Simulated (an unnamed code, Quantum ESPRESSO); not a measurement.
# KZnI3 (Pm-3m): zone-centre phonons

Wanted: the vibrations of KZnI3 (Pm-3m) at Γ, by two programs.

Program: Quantum ESPRESSO 8.0 development, patched. Level of theory: DFT LDA, scalar-relativistic, plane waves, PseudoDojo norm-conserving pseudopotentials. Results are calculated unless marked as measured.

The structure was built from a prototype and need not be the compound's stable phase.

## Step 1: Starting point

It takes space group Pm-3m (No. 221, cubic). Conventional cell: a = 5.704 Å, b = 5.704 Å, c = 5.704 Å, α = 90.00°, β = 90.00°, γ = 90.00°. Nearest to K lie 12 I at 4.03 Å. Zn has 6 I at 2.85 Å nearest. I has 2 Zn at 2.85 Å and 4 K at 4.03 Å nearest. Farther neighbours and most contacts between anions are not listed.

## Step 2: A first look

Before anything dear is run, a loose run with smearing shows whether this is a metal and how far the cell is from rest.

probe.in reads:

```
&CONTROL
  calculation = 'scf'
  prefix      = 'x'
  outdir      = './tmp'
  pseudo_dir  = './pseudo'
  tprnfor     = .true.
  tstress     = .true.
  verbosity   = 'high'
/
&SYSTEM
  ibrav       = 0
  nat         = 5
  ntyp        = 3
  ecutwfc     = 84.0
  occupations = 'smearing'
  smearing    = 'gaussian'
  degauss     = 0.01
/
&ELECTRONS
  conv_thr         = 1.0d-07
  mixing_beta      = 0.7
  electron_maxstep = 100
/
ATOMIC_SPECIES
 K      39.0983  K.upf
 Zn     65.3800  Zn.upf
 I     126.9045  I.upf
CELL_PARAMETERS angstrom
     5.703600000    0.000000000    0.000000000
     0.000000000    5.703600000    0.000000000
     0.000000000    0.000000000    5.703600000
ATOMIC_POSITIONS crystal
 K      0.000000000   0.000000000   0.000000000
 Zn     0.500000000   0.500000000   0.500000000
 I      0.500000000   0.500000000   0.000000000
 I      0.500000000   0.000000000   0.500000000
 I      0.000000000   0.500000000   0.500000000
K_POINTS automatic
 4 4 4 0 0 0
```

Run with:

```bash
$ OMP_NUM_THREADS=1 mpirun -n 4 pw.x -nk 4 -in probe.in > probe.out
```

Log:

```text
[banners, grids, parts of the stress and lines that vanish by symmetry left out]
Program PWSCF v.8.0dev
     WARNING: in Zn.upf r*V + 2Z of the local potential grows by 2.5E-04 Ry bohr beyond 6 bohr.
     This is noise, and it is removed from  9.08 to  12.95 bohr, as mend_local_tail asks.
[...]
kinetic-energy cutoff     =      84.0000  Ry
     charge density cutoff     =     336.0000  Ry
     scf convergence threshold =      1.0E-07
[...]
Exchange-correlation= SLA-PW-NOGX-NOGC
                           (   1   4   0   0   0   0   0)
[...]
48 Sym. Ops., with inversion, found
[...]
(     0          1          0      )
                  (     0          0          1      )
[...]
(  0.0000000  1.0000000  0.0000000 )
                  (  0.0000000  0.0000000  1.0000000 )
[...]
(  0.0000000  1.0000000  0.0000000 )
[...]
number of k points=    10  Gaussian smearing, width (Ry)=  0.0100
[...]
c_bands:  1 eigenvalues not converged
[...]
End of self-consistent calculation
[...]
the Fermi energy is     3.5719 ev
!    total energy              =    -556.04467711 Ry
[...]
convergence has been achieved in   6 iterations
[...]
atom    1 type  1   force =     0.00000000    0.00000000    0.00000000
     atom    2 type  2   force =     0.00000000    0.00000000    0.00000000
     atom    3 type  3   force =     0.00000000    0.00000000    0.00000000
     atom    4 type  3   force =     0.00000000    0.00000000    0.00000000
     atom    5 type  3   force =     0.00000000    0.00000000    0.00000000
[...]
Total force =     0.000000     Total SCF correction =     0.000000
[...]
total   stress  (Ry/bohr**3)                   (kbar)     P=      -21.05
[...]
XML data file, charge density, pseudopotentials, collected wavefunctions

   JOB DONE.
```

The job ended after 18 s (4 MPI ranks of Arm Neoverse V1, shared host).

This step gave:

- volume per atom: 37.11 Å³
- pressure: -2.105 GPa
- gap on the k-mesh: 0 eV

No gap opens on this mesh, so smearing is kept; the start stands at -2.1 GPa.

## Step 3: Relaxing the cell and atoms

The relaxation runs at a cutoff a fifth above that of the response, since stress converges more slowly with the basis than frequencies do. Forces and stress are brought to rest with tight thresholds.

relax.in reads:

```
&CONTROL
  calculation   = 'vc-relax'
  prefix        = 'x'
  outdir        = './tmp'
  pseudo_dir    = './pseudo'
  tprnfor       = .true.
  tstress       = .true.
  forc_conv_thr = 2.0d-05
  etot_conv_thr = 1.0d-07
  nstep         = 40
/
&SYSTEM
  ibrav       = 0
  nat         = 5
  ntyp        = 3
  ecutwfc     = 101
  occupations = 'smearing'
  smearing    = 'mv'
  degauss     = 0.02
/
&ELECTRONS
  conv_thr         = 1.0d-11
  mixing_beta      = 0.7
  electron_maxstep = 100
/
&IONS
/
&CELL
  press_conv_thr = 0.2
/
ATOMIC_SPECIES
 K      39.0983  K.upf
 Zn     65.3800  Zn.upf
 I     126.9045  I.upf
CELL_PARAMETERS angstrom
     5.703600000    0.000000000    0.000000000
     0.000000000    5.703600000    0.000000000
     0.000000000    0.000000000    5.703600000
ATOMIC_POSITIONS crystal
 K      0.000000000   0.000000000   0.000000000
 Zn     0.500000000   0.500000000   0.500000000
 I      0.500000000   0.500000000   0.000000000
 I      0.500000000   0.000000000   0.500000000
 I      0.000000000   0.500000000   0.500000000
K_POINTS automatic
 6 6 6 0 0 0
```

Run with:

```bash
$ OMP_NUM_THREADS=1 mpirun -n 4 pw.x -nk 4 -in relax.in > relax.out
```

Log:

```text
[banners, grids, parts of the stress and lines that vanish by symmetry left out]
[banner, memory and clock lines left out]
Program PWSCF v.8.0dev

[...]
kinetic-energy cutoff     =     101.0000  Ry
     charge density cutoff     =     404.0000  Ry
     scf convergence threshold =      1.0E-11
[...]
energy convergence thresh.=      1.0E-07
     force convergence thresh. =      2.0E-05
     press convergence thresh. =      2.0E-01
     Exchange-correlation= SLA-PW-NOGX-NOGC
                           (   1   4   0   0   0   0   0)
[...]
48 Sym. Ops., with inversion, found
[...]
number of k points=    20  Marzari-Vanderbilt smearing, width (Ry)=  0.0200
[...]
c_bands:  1 eigenvalues not converged
     c_bands: 3 eigenvalues not converged on the other pools
[...]
End of self-consistent calculation
[...]
the Fermi energy is     3.4335 ev
!    total energy              =    -556.04156935 Ry
[...]
convergence has been achieved in   9 iterations
[...]
atom    1 type  1   force =     0.00000000    0.00000000    0.00000000
     atom    2 type  2   force =     0.00000000    0.00000000    0.00000000
     atom    3 type  3   force =     0.00000000    0.00000000    0.00000000
     atom    4 type  3   force =     0.00000000    0.00000000    0.00000000
     atom    5 type  3   force =     0.00000000    0.00000000    0.00000000
     Total force =     0.000000     Total SCF correction =     0.000000
[...]
total   stress  (Ry/bohr**3)                   (kbar)     P=      -21.39
[...]
number of bfgs steps    =   0
[...]
CELL_PARAMETERS (angstrom)
[...]
ATOMIC_POSITIONS (crystal)
K                0.0000000000        0.0000000000        0.0000000000
Zn               0.5000000000        0.5000000000        0.5000000000
I                0.5000000000        0.5000000000        0.0000000000
I                0.5000000000        0.0000000000        0.5000000000
[...]
New effective cutoffs (rho, wfc):  406.67  101.73
[...]
End of self-consistent calculation
[...]
the Fermi energy is     3.5456 ev
!    total energy              =    -556.04345284 Ry
[...]
convergence has been achieved in   7 iterations
[...]
atom    1 type  1   force =     0.00000000    0.00000000    0.00000000
     atom    2 type  2   force =     0.00000000    0.00000000    0.00000000
     atom    3 type  3   force =     0.00000000    0.00000000    0.00000000
     atom    4 type  3   force =     0.00000000    0.00000000    0.00000000
     atom    5 type  3   force =     0.00000000    0.00000000    0.00000000
     Total force =     0.000000     Total SCF correction =     0.000000
[...]
total   stress  (Ry/bohr**3)                   (kbar)     P=      -19.32
[...]
number of bfgs steps    =   1
[...]
WARNING: bfgs curvature condition failed, Theta= 0.892
[...]
CELL_PARAMETERS (angstrom)
[...]
ATOMIC_POSITIONS (crystal)
[...]
New effective cutoffs (rho, wfc):  411.16  102.86
[...]
End of self-consistent calculation
[...]
the Fermi energy is     3.7168 ev
!    total energy              =    -556.04588293 Ry
[...]
convergence has been achieved in   9 iterations
[...]
atom    1 type  1   force =     0.00000000    0.00000000    0.00000000
     atom    2 type  2   force =     0.00000000    0.00000000    0.00000000
[...]
total   stress  (Ry/bohr**3)                   (kbar)     P=      -10.34
[...]
number of bfgs steps    =   3
[...]
CELL_PARAMETERS (angstrom)
[...]
ATOMIC_POSITIONS (crystal)
[...]
New effective cutoffs (rho, wfc):  428.67  107.24
[...]
End of self-consistent calculation
[...]
the Fermi energy is     4.3944 ev
!    total energy              =    -556.05022510 Ry
[...]
convergence has been achieved in   8 iterations
[...]
Total force =     0.000000     Total SCF correction =     0.000000
[...]
total   stress  (Ry/bohr**3)                   (kbar)     P=       -0.34
[...]
number of bfgs steps    =   4
[...]
CELL_PARAMETERS (angstrom)
[...]
ATOMIC_POSITIONS (crystal)
[...]
New effective cutoffs (rho, wfc):  429.03  107.33
[...]
End of self-consistent calculation
[...]
the Fermi energy is     4.4085 ev
!    total energy              =    -556.05022665 Ry
[...]
convergence has been achieved in   6 iterations
[...]
Total force =     0.000000     Total SCF correction =     0.000000
[...]
total   stress  (Ry/bohr**3)                   (kbar)     P=        0.03
[...]
number of bfgs steps    =   5
[...]
CELL_PARAMETERS (angstrom)
[...]
ATOMIC_POSITIONS (crystal)
[...]
New effective cutoffs (rho, wfc):  429.00  107.32
[...]
End of self-consistent calculation
[...]
the Fermi energy is     4.4075 ev
!    total energy              =    -556.05022666 Ry
[...]
convergence has been achieved in   5 iterations
[...]
atom    3 type  3   force =     0.00000000    0.00000000    0.00000000
     atom    4 type  3   force =     0.00000000    0.00000000    0.00000000
     atom    5 type  3   force =     0.00000000    0.00000000    0.00000000
     Total force =     0.000000     Total SCF correction =     0.000000
[...]
total   stress  (Ry/bohr**3)                   (kbar)     P=       -0.00
[...]
bfgs converged in   7 scf cycles and   6 bfgs steps
[...]
End of BFGS Geometry Optimization
     Final enthalpy           =    -556.0502266576 Ry
     File ./tmp/x.bfgs deleted, as requested
[...]
CELL_PARAMETERS (angstrom)
[...]
ATOMIC_POSITIONS (crystal)
[...]
I                0.5000000000        0.0000000000        0.5000000000
I                0.0000000000        0.5000000000        0.5000000000
[...]
Final scf calculation at the relaxed structure.
[...]
kinetic-energy cutoff     =     101.0000  Ry
     charge density cutoff     =     404.0000  Ry
     scf convergence threshold =      1.0E-13
[...]
press convergence thresh. =      2.0E-01
     Exchange-correlation= SLA-PW-NOGX-NOGC
                           (   1   4   0   0   0   0   0)
[...]
48 Sym. Ops., with inversion, found
[...]
number of k points=    20  Marzari-Vanderbilt smearing, width (Ry)=  0.0200
[...]
c_bands:  2 eigenvalues not converged
     c_bands: 3 eigenvalues not converged on the other pools
[...]
End of self-consistent calculation
[...]
the Fermi energy is     4.4075 ev
!    total energy              =    -556.05022281 Ry
[...]
convergence has been achieved in  10 iterations
[...]
atom    1 type  1   force =     0.00000000    0.00000000    0.00000000
     atom    2 type  2   force =     0.00000000    0.00000000    0.00000000
     atom    3 type  3   force =     0.00000000    0.00000000    0.00000000
     atom    4 type  3   force =     0.00000000    0.00000000    0.00000000
     atom    5 type  3   force =     0.00000000    0.00000000    0.00000000
     Total force =     0.000000     Total SCF correction =     0.000000
[...]
total   stress  (Ry/bohr**3)                   (kbar)     P=        0.01
[...]
XML data file, charge density, pseudopotentials, collected wavefunctions
```

The job ended after 7.2 min (4 MPI ranks).

Step by step:

```csv
step,energy less that of the first step (eV),largest force (eV/Å),pressure (GPa),volume (Å³)
1,0.0000,0.0000,-2.14,185.54
2,-0.0256,0.0000,-1.93,183.53
3,-0.0587,0.0000,-1.60,180.53
4,-0.0953,0.0000,-1.03,176.10
5,-0.1178,0.0000,-0.03,169.59
6,-0.1178,0.0000,0.00,169.37
7,-0.1178,0.0000,0.00,169.39
8,-0.1177,0.0000,0.00,169.39
```

```csv
"conventional cell, symmetrised",before,after,change
a (Å),5.704,5.533,-3.0 %
b (Å),5.704,5.533,-3.0 %
c (Å),5.704,5.533,-3.0 %
volume (Å³/atom),37.11,33.88,-8.7 %
```

The last row of the table of steps is pw.x's closing run on a basis chosen anew for the final cell, so its energy can jump.

Numbers from this step:

```yaml
volume_per_atom: 33.88 Å³
pressure: 0.001 GPa
```

The volume changes by -8.7 % from the cell with which this run began.

## Step 4: Self-consistent run for the response

Perturbation theory inherits every error of the wavefunctions, so the threshold is set near the limit of the arithmetic. Smearing stays on, as the first look found no gap above 0.3 eV.

scf.in reads:

```
&CONTROL
  calculation = 'scf'
  prefix      = 'x'
  outdir      = './tmp'
  pseudo_dir  = './pseudo'
  tprnfor     = .true.
  tstress     = .true.
/
&SYSTEM
  ibrav       = 0
  nat         = 5
  ntyp        = 3
  ecutwfc     = 84.0
  occupations = 'smearing'
  smearing    = 'mv'
  degauss     = 0.02
/
&ELECTRONS
  conv_thr         = 1.0d-12
  mixing_beta      = 0.7
  electron_maxstep = 100
/
ATOMIC_SPECIES
 K      39.0983  K.upf
 Zn     65.3800  Zn.upf
 I     126.9045  I.upf
CELL_PARAMETERS angstrom
     5.533001359    0.000000000    0.000000000
     0.000000000    5.533001359    0.000000000
     0.000000000    0.000000000    5.533001359
ATOMIC_POSITIONS crystal
 K      0.000000000   0.000000000   0.000000000
 Zn     0.500000000   0.500000000   0.500000000
 I      0.500000000   0.500000000   0.000000000
 I      0.500000000   0.000000000   0.500000000
 I      0.000000000   0.500000000   0.500000000
K_POINTS automatic
 6 6 6 0 0 0
```

Run with:

```bash
$ OMP_NUM_THREADS=1 mpirun -n 4 pw.x -nk 4 -in scf.in > scf.out
```

Log:

```text
[banners, grids, parts of the stress and lines that vanish by symmetry left out]
[banner, memory and clock lines left out]
Program PWSCF v.8.0dev

[...]
kinetic-energy cutoff     =      84.0000  Ry
     charge density cutoff     =     336.0000  Ry
     scf convergence threshold =      1.0E-12
[...]
Exchange-correlation= SLA-PW-NOGX-NOGC
                           (   1   4   0   0   0   0   0)
[...]
48 Sym. Ops., with inversion, found
[...]
number of k points=    20  Marzari-Vanderbilt smearing, width (Ry)=  0.0200
[...]
c_bands:  2 eigenvalues not converged
     c_bands: 3 eigenvalues not converged on the other pools
[...]
End of self-consistent calculation
[...]
the Fermi energy is     4.4076 ev
!    total energy              =    -556.05013500 Ry
[...]
convergence has been achieved in  10 iterations
[...]
atom    1 type  1   force =     0.00000000    0.00000000    0.00000000
     atom    2 type  2   force =     0.00000000    0.00000000    0.00000000
     atom    3 type  3   force =     0.00000000    0.00000000    0.00000000
     atom    4 type  3   force =     0.00000000    0.00000000    0.00000000
     atom    5 type  3   force =     0.00000000    0.00000000    0.00000000
     Total force =     0.000000     Total SCF correction =     0.000000
[...]
total   stress  (Ry/bohr**3)                   (kbar)     P=       -0.06
[...]
XML data file, charge density, pseudopotentials, collected wavefunctions
```

Wall time 41 s (4 MPI ranks).

Read from the output:

```
pressure : -0.006000 GPa
```

The cell stands at -0.0060 GPa, close enough for phonons.

(Continued in part 2 of 3.)

[Host names and launcher messages were left out of these logs when they were recorded.]

[Logs are printed without paths, hosts, clocks, repeated set-up lines and the standing remarks that a program may print on its own settings, such as how far it seeks lower states.]

[Hosts, paths, dates, database ids (printed as entryN), source tags and the programs' standing remarks are cut or masked in the printed files.]
